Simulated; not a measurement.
# SnC (honeycomb monolayer): band edges against the vacuum level, part 2 of 2

Aim: where the band edges of SnC (honeycomb monolayer) lie below the vacuum, level by level.

Density functionals and G0W0, plane waves, PAW, Coulomb interaction cut off across the vacuum. Known limits of the many-body steps: not at the basis limit; coarse mesh for a sheet; no spin-orbit coupling.

So far. Step 4 (PBE0, 6×6×1 mesh): The gap stands +1.51 eV against PBE. Step 5 (G0W0@PBE, 91 bands, 6×6×1 mesh): The gap on the mesh goes from 0.92 eV to 1.74 eV, a correction of +0.82 eV. Between the two edge states, bare exchange in place of the xc potential would open the gap by 5.82 eV, and correlation takes back 5.00 eV.

### Step 6. G0W0@PBE, 242 bands, 6×6×1 mesh

Level of this step: G0W0 on PBE, plane waves, PAW; PAW set soft_1.

Bands and screening cutoff are moved together, since each hides the error of the other.

File input.yaml:

```yaml
crystal:
  lattice:
    - [3.5943017219, 0.0, 0.0]
    - [-1.7971508609, 3.1127566001, 0.0]
    - [0.0, 0.0, 23.2]
  atoms:
    - { symbol: Sn, position: [0.3333333333, 0.6666666667, 0.4999116501] }
    - { symbol: C, position: [0.6666666667, 0.3333333333, 0.5000883499] }
  periodic: [true, true, false]
kpoints:
  mp_grid: { grid: [6, 6, 1] }
hamiltonian:
  xc: pbe
  pseudopotentials: { kind: paw, paw: { folder: soft_1 } }
scf:
  occupations: { method: fixed }
gw:
  n_empty_bands: 233
  ecut_chi: 54.0
  qp_bands: [v2, c2]
  qp_kpoints: band_edges
  screening: { model: contour_deformation }
```

Command:

```
> dft run input.yaml --threads 4 --pin off --max-ram 17510MiB --backend cpu --events-out ev --progress --plain --runs-dir out
```

Numbers of over 12 decimals in the logs are rounded to 6 here.

Output:

```text
[...]
Crystal: 2 atoms, lattice volume = 259.566 Å³
Basis set: ecut = 420 eV, 4985 PW (Γ)
Bands: 13, of which v1, the nominal top of the filled ones, is band 9 counted from 1 (8 counted from 0)
Symmetry: 6 space group operations
[...]
k-points: 7 of 36 (time reversal used)
[...]
1    11     -0.4045    -3.6867    -2.7473    -6.8800  0.7339     0.0545     0.0415  root
[...]
6     8     -9.1467   -16.9430     3.3359   -13.2285  0.6266    -9.5380    -9.5252  root
     6     9     -4.5323   -15.4065     1.6445   -13.5400  0.6826    -4.7567    -4.7543  root
     6    10     -2.4952    -6.8316    -3.1391   -10.4020  0.7204    -2.0536    -2.0639  root
     6    11      0.6019    -8.7067    -4.8781   -14.4555  0.6394     1.5420     1.4726  root
[key lines of the parts left out:]
SCF converged after 10 iterations
Free energy (F): -6272.571377 eV
Fermi energy:    -4.532322 eV
```

Elapsed: 47 s, on 4 threads of Arm Neoverse V1, shared host; peak memory 1.7 GiB.

This step gave:

| Property | Result |
| --- | --- |
| bands summed | 242 |
| plane waves in the screening matrix | 231 |
| G0W0 gap on the mesh | 1.927 eV |
| k of the valence top | 0.3333, 0.3333, 0 |
| k of the conduction bottom | 0, 0, 0 |
| starting gap on the mesh | 0.9237 eV |
| least direct G0W0 gap on the computed points | 2.514 eV |

Against the run with 6×6×1 mesh, 82 empty bands, screening to 27 eV, PAW set soft_1 files, the gap moves by +0.18 eV.

### Step 7. G0W0@PBE, 512 bands, 6×6×1 mesh

Changes to input.yaml since step 6:

```diff
@@ -16,5 +16,6 @@
   occupations: { method: fixed }
+  convergence: { dr2_threshold: 1.0e-10 }
 gw:
-  n_empty_bands: 233
-  ecut_chi: 54.0
+  n_empty_bands: 503
+  ecut_chi: 90.0
   qp_bands: [v2, c2]
```

Output:

```text
[...]
Crystal: 2 atoms, lattice volume = 259.566 Å³
Basis set: ecut = 420 eV, 4985 PW (Γ)
Bands: 13, of which v1, the nominal top of the filled ones, is band 9 counted from 1 (8 counted from 0)
Symmetry: 6 space group operations
[...]
k-points: 7 of 36 (time reversal used)
[...]
1    11     -0.4045    -3.6866    -2.8622    -6.8798  0.7382    -0.0640    -0.0734  root
[...]
6     8     -9.1466   -16.9430     3.1608   -13.2286  0.6259    -9.7293    -9.7003  root
     6     9     -4.5323   -15.4065     1.4269   -13.5400  0.6779    -4.9822    -4.9719  root
     6    10     -2.4952    -6.8316    -3.2775   -10.4020  0.7201    -2.1979    -2.2023  root
     6    11      0.6020    -8.7067    -5.0967   -14.4555  0.6371     1.2901     1.2540  root
[key lines of the parts left out:]
SCF converged after 12 iterations
Free energy (F): -6272.571377 eV
Fermi energy:    -4.532275 eV
```

Wall time 3.5 min (4 threads); peak memory 4.3 GiB; 14 min of CPU time.

This step gave:

```
bands summed                                 : 512
plane waves in the screening matrix          : 497
G0W0 gap on the mesh                         : 1.962 eV
k of the valence top                         : 0.3333, 0.3333, 0
k of the conduction bottom                   : 0, 0, 0
starting gap on the mesh                     : 0.9237 eV
least direct G0W0 gap on the computed points : 2.639 eV
```

Against the run with 6×6×1 mesh, 233 empty bands, screening to 54 eV, PAW set soft_1 files, the gap moves by +0.04 eV.

### Step 8. G0W0@PBE, 933 bands, 6×6×1 mesh

Changes to input.yaml since step 7:

```diff
@@ -16,6 +16,5 @@
   occupations: { method: fixed }
-  convergence: { dr2_threshold: 1.0e-10 }
 gw:
-  n_empty_bands: 503
-  ecut_chi: 90.0
+  n_empty_bands: 924
+  ecut_chi: 135.0
   qp_bands: [v2, c2]
```

Output:

```text
[...]
Crystal: 2 atoms, lattice volume = 259.566 Å³
Basis set: ecut = 420 eV, 4985 PW (Γ)
Bands: 13, of which v1, the nominal top of the filled ones, is band 9 counted from 1 (8 counted from 0)
Symmetry: 6 space group operations
[...]
k-points: 7 of 36 (time reversal used)
[...]
1    11     -0.4045    -3.6867    -2.9371    -6.8800  0.7430    -0.1407    -0.1483  root
[...]
6     8     -9.1467   -16.9430     3.0529   -13.2285  0.6254    -9.8508    -9.8082  root
     6     9     -4.5323   -15.4065     1.2965   -13.5400  0.6753    -5.1211    -5.1024  root
     6    10     -2.4952    -6.8316    -3.3617   -10.4020  0.7198    -2.2844    -2.2866  root
     6    11      0.6019    -8.7067    -5.2336   -14.4555  0.6369     1.1375     1.1171  root
[key lines of the parts left out:]
SCF converged after 10 iterations
Free energy (F): -6272.571377 eV
Fermi energy:    -4.532322 eV
```

Wall time 15 min (4 threads); peak memory 9.9 GiB; 57 min of CPU time.

Numbers from this step:

```
bands summed                                 : 933
plane waves in the screening matrix          : 925
G0W0 gap on the mesh                         : 1.949 eV
k of the valence top                         : 0.3333, 0.3333, 0
k of the conduction bottom                   : 0, 0, 0
starting gap on the mesh                     : 0.9237 eV
least direct G0W0 gap on the computed points : 2.679 eV
```

Against the run with 6×6×1 mesh, 503 empty bands, screening to 90 eV, PAW set soft_1 files, the gap moves by −0.014 eV.

### Step 9. Edges on one scale

Energies in eV below the vacuum level of the top face. Times are wall times on 4 threads of Arm Neoverse V1, shared host, good to a factor of about two.

| level | mesh | ionisation potential | electron affinity | difference | time |
| --- | --- | --- | --- | --- | --- |
| PBE | 6×6×1 | 4.54 | 3.62 | 0.92 | 2.3 s |
| HSE06 | 6×6×1 | 4.94 | 3.18 | 1.76 | 41 s |
| PBE0 | 6×6×1 | 5.28 | 2.85 | 2.43 | 38 s |
| G0W0@PBE, 91 bands | 6×6×1 | 4.46 | 2.72 | 1.74 | 11 s |
| G0W0@PBE, 242 bands | 6×6×1 | 4.76 | 2.83 | 1.93 | 47 s |
| G0W0@PBE, 512 bands | 6×6×1 | 4.98 | 3.02 | 1.96 | 3.5 min |
| G0W0@PBE, 933 bands | 6×6×1 | 5.11 | 3.16 | 1.95 | 15 min |

### Step 10. Outcome

| Property | Result |
| --- | --- |
| PBE | IP 4.54 eV, EA 3.62 eV |
| HSE06 | IP 4.94 eV, EA 3.18 eV |
| PBE0 | IP 5.28 eV, EA 2.85 eV |
| G0W0@PBE, 933 bands (short of the band limit) | IP 5.11 eV, EA 3.16 eV |
| estimated G0W0 limit | IP 5.27 eV, EA 3.34 eV |
| known limits | not at the basis limit; coarse mesh for a sheet; no spin-orbit coupling |

**Reading.** From 91 to 933 bands the ionisation potential grows by +0.65 eV while the gap changes by +0.21 eV. A line in one over the bands estimates limits of 5.27 eV and 3.34 eV; the pair below gives 5.17 eV for the first, so the estimate is still climbing and is likely low. Against PBE, G0W0 at that limit moves the valence edge by −0.73 eV and the conduction edge by +0.28 eV. Absolute G0W0 levels, the valence edge above all, usually converge more slowly with bands than the gap, and all values hold for this one mesh. The mesh in the plane is coarse for a sheet; gap and any exciton binding can still move on denser ones. The many-body steps are scalar-relativistic: spin-orbit coupling is not in them.

[Paths, hosts, dates, memory and timing lines, banners, echoed tables and standing remarks are left out of the program output.]

[Logs are printed without paths, hosts, clocks, repeated set-up lines and the standing remarks that a program may print on its own settings, such as how far it seeks lower states.]

[Runs of the session that timed out or met a known fault of the program may be left out.]

[Cells called generated may have been cut or substituted from an entry of the Crystallography Open Database or the Materials Project.]

[Hosts, paths, dates, database ids (printed as entryN), source tags and the programs' standing remarks are cut or masked in the printed files.]
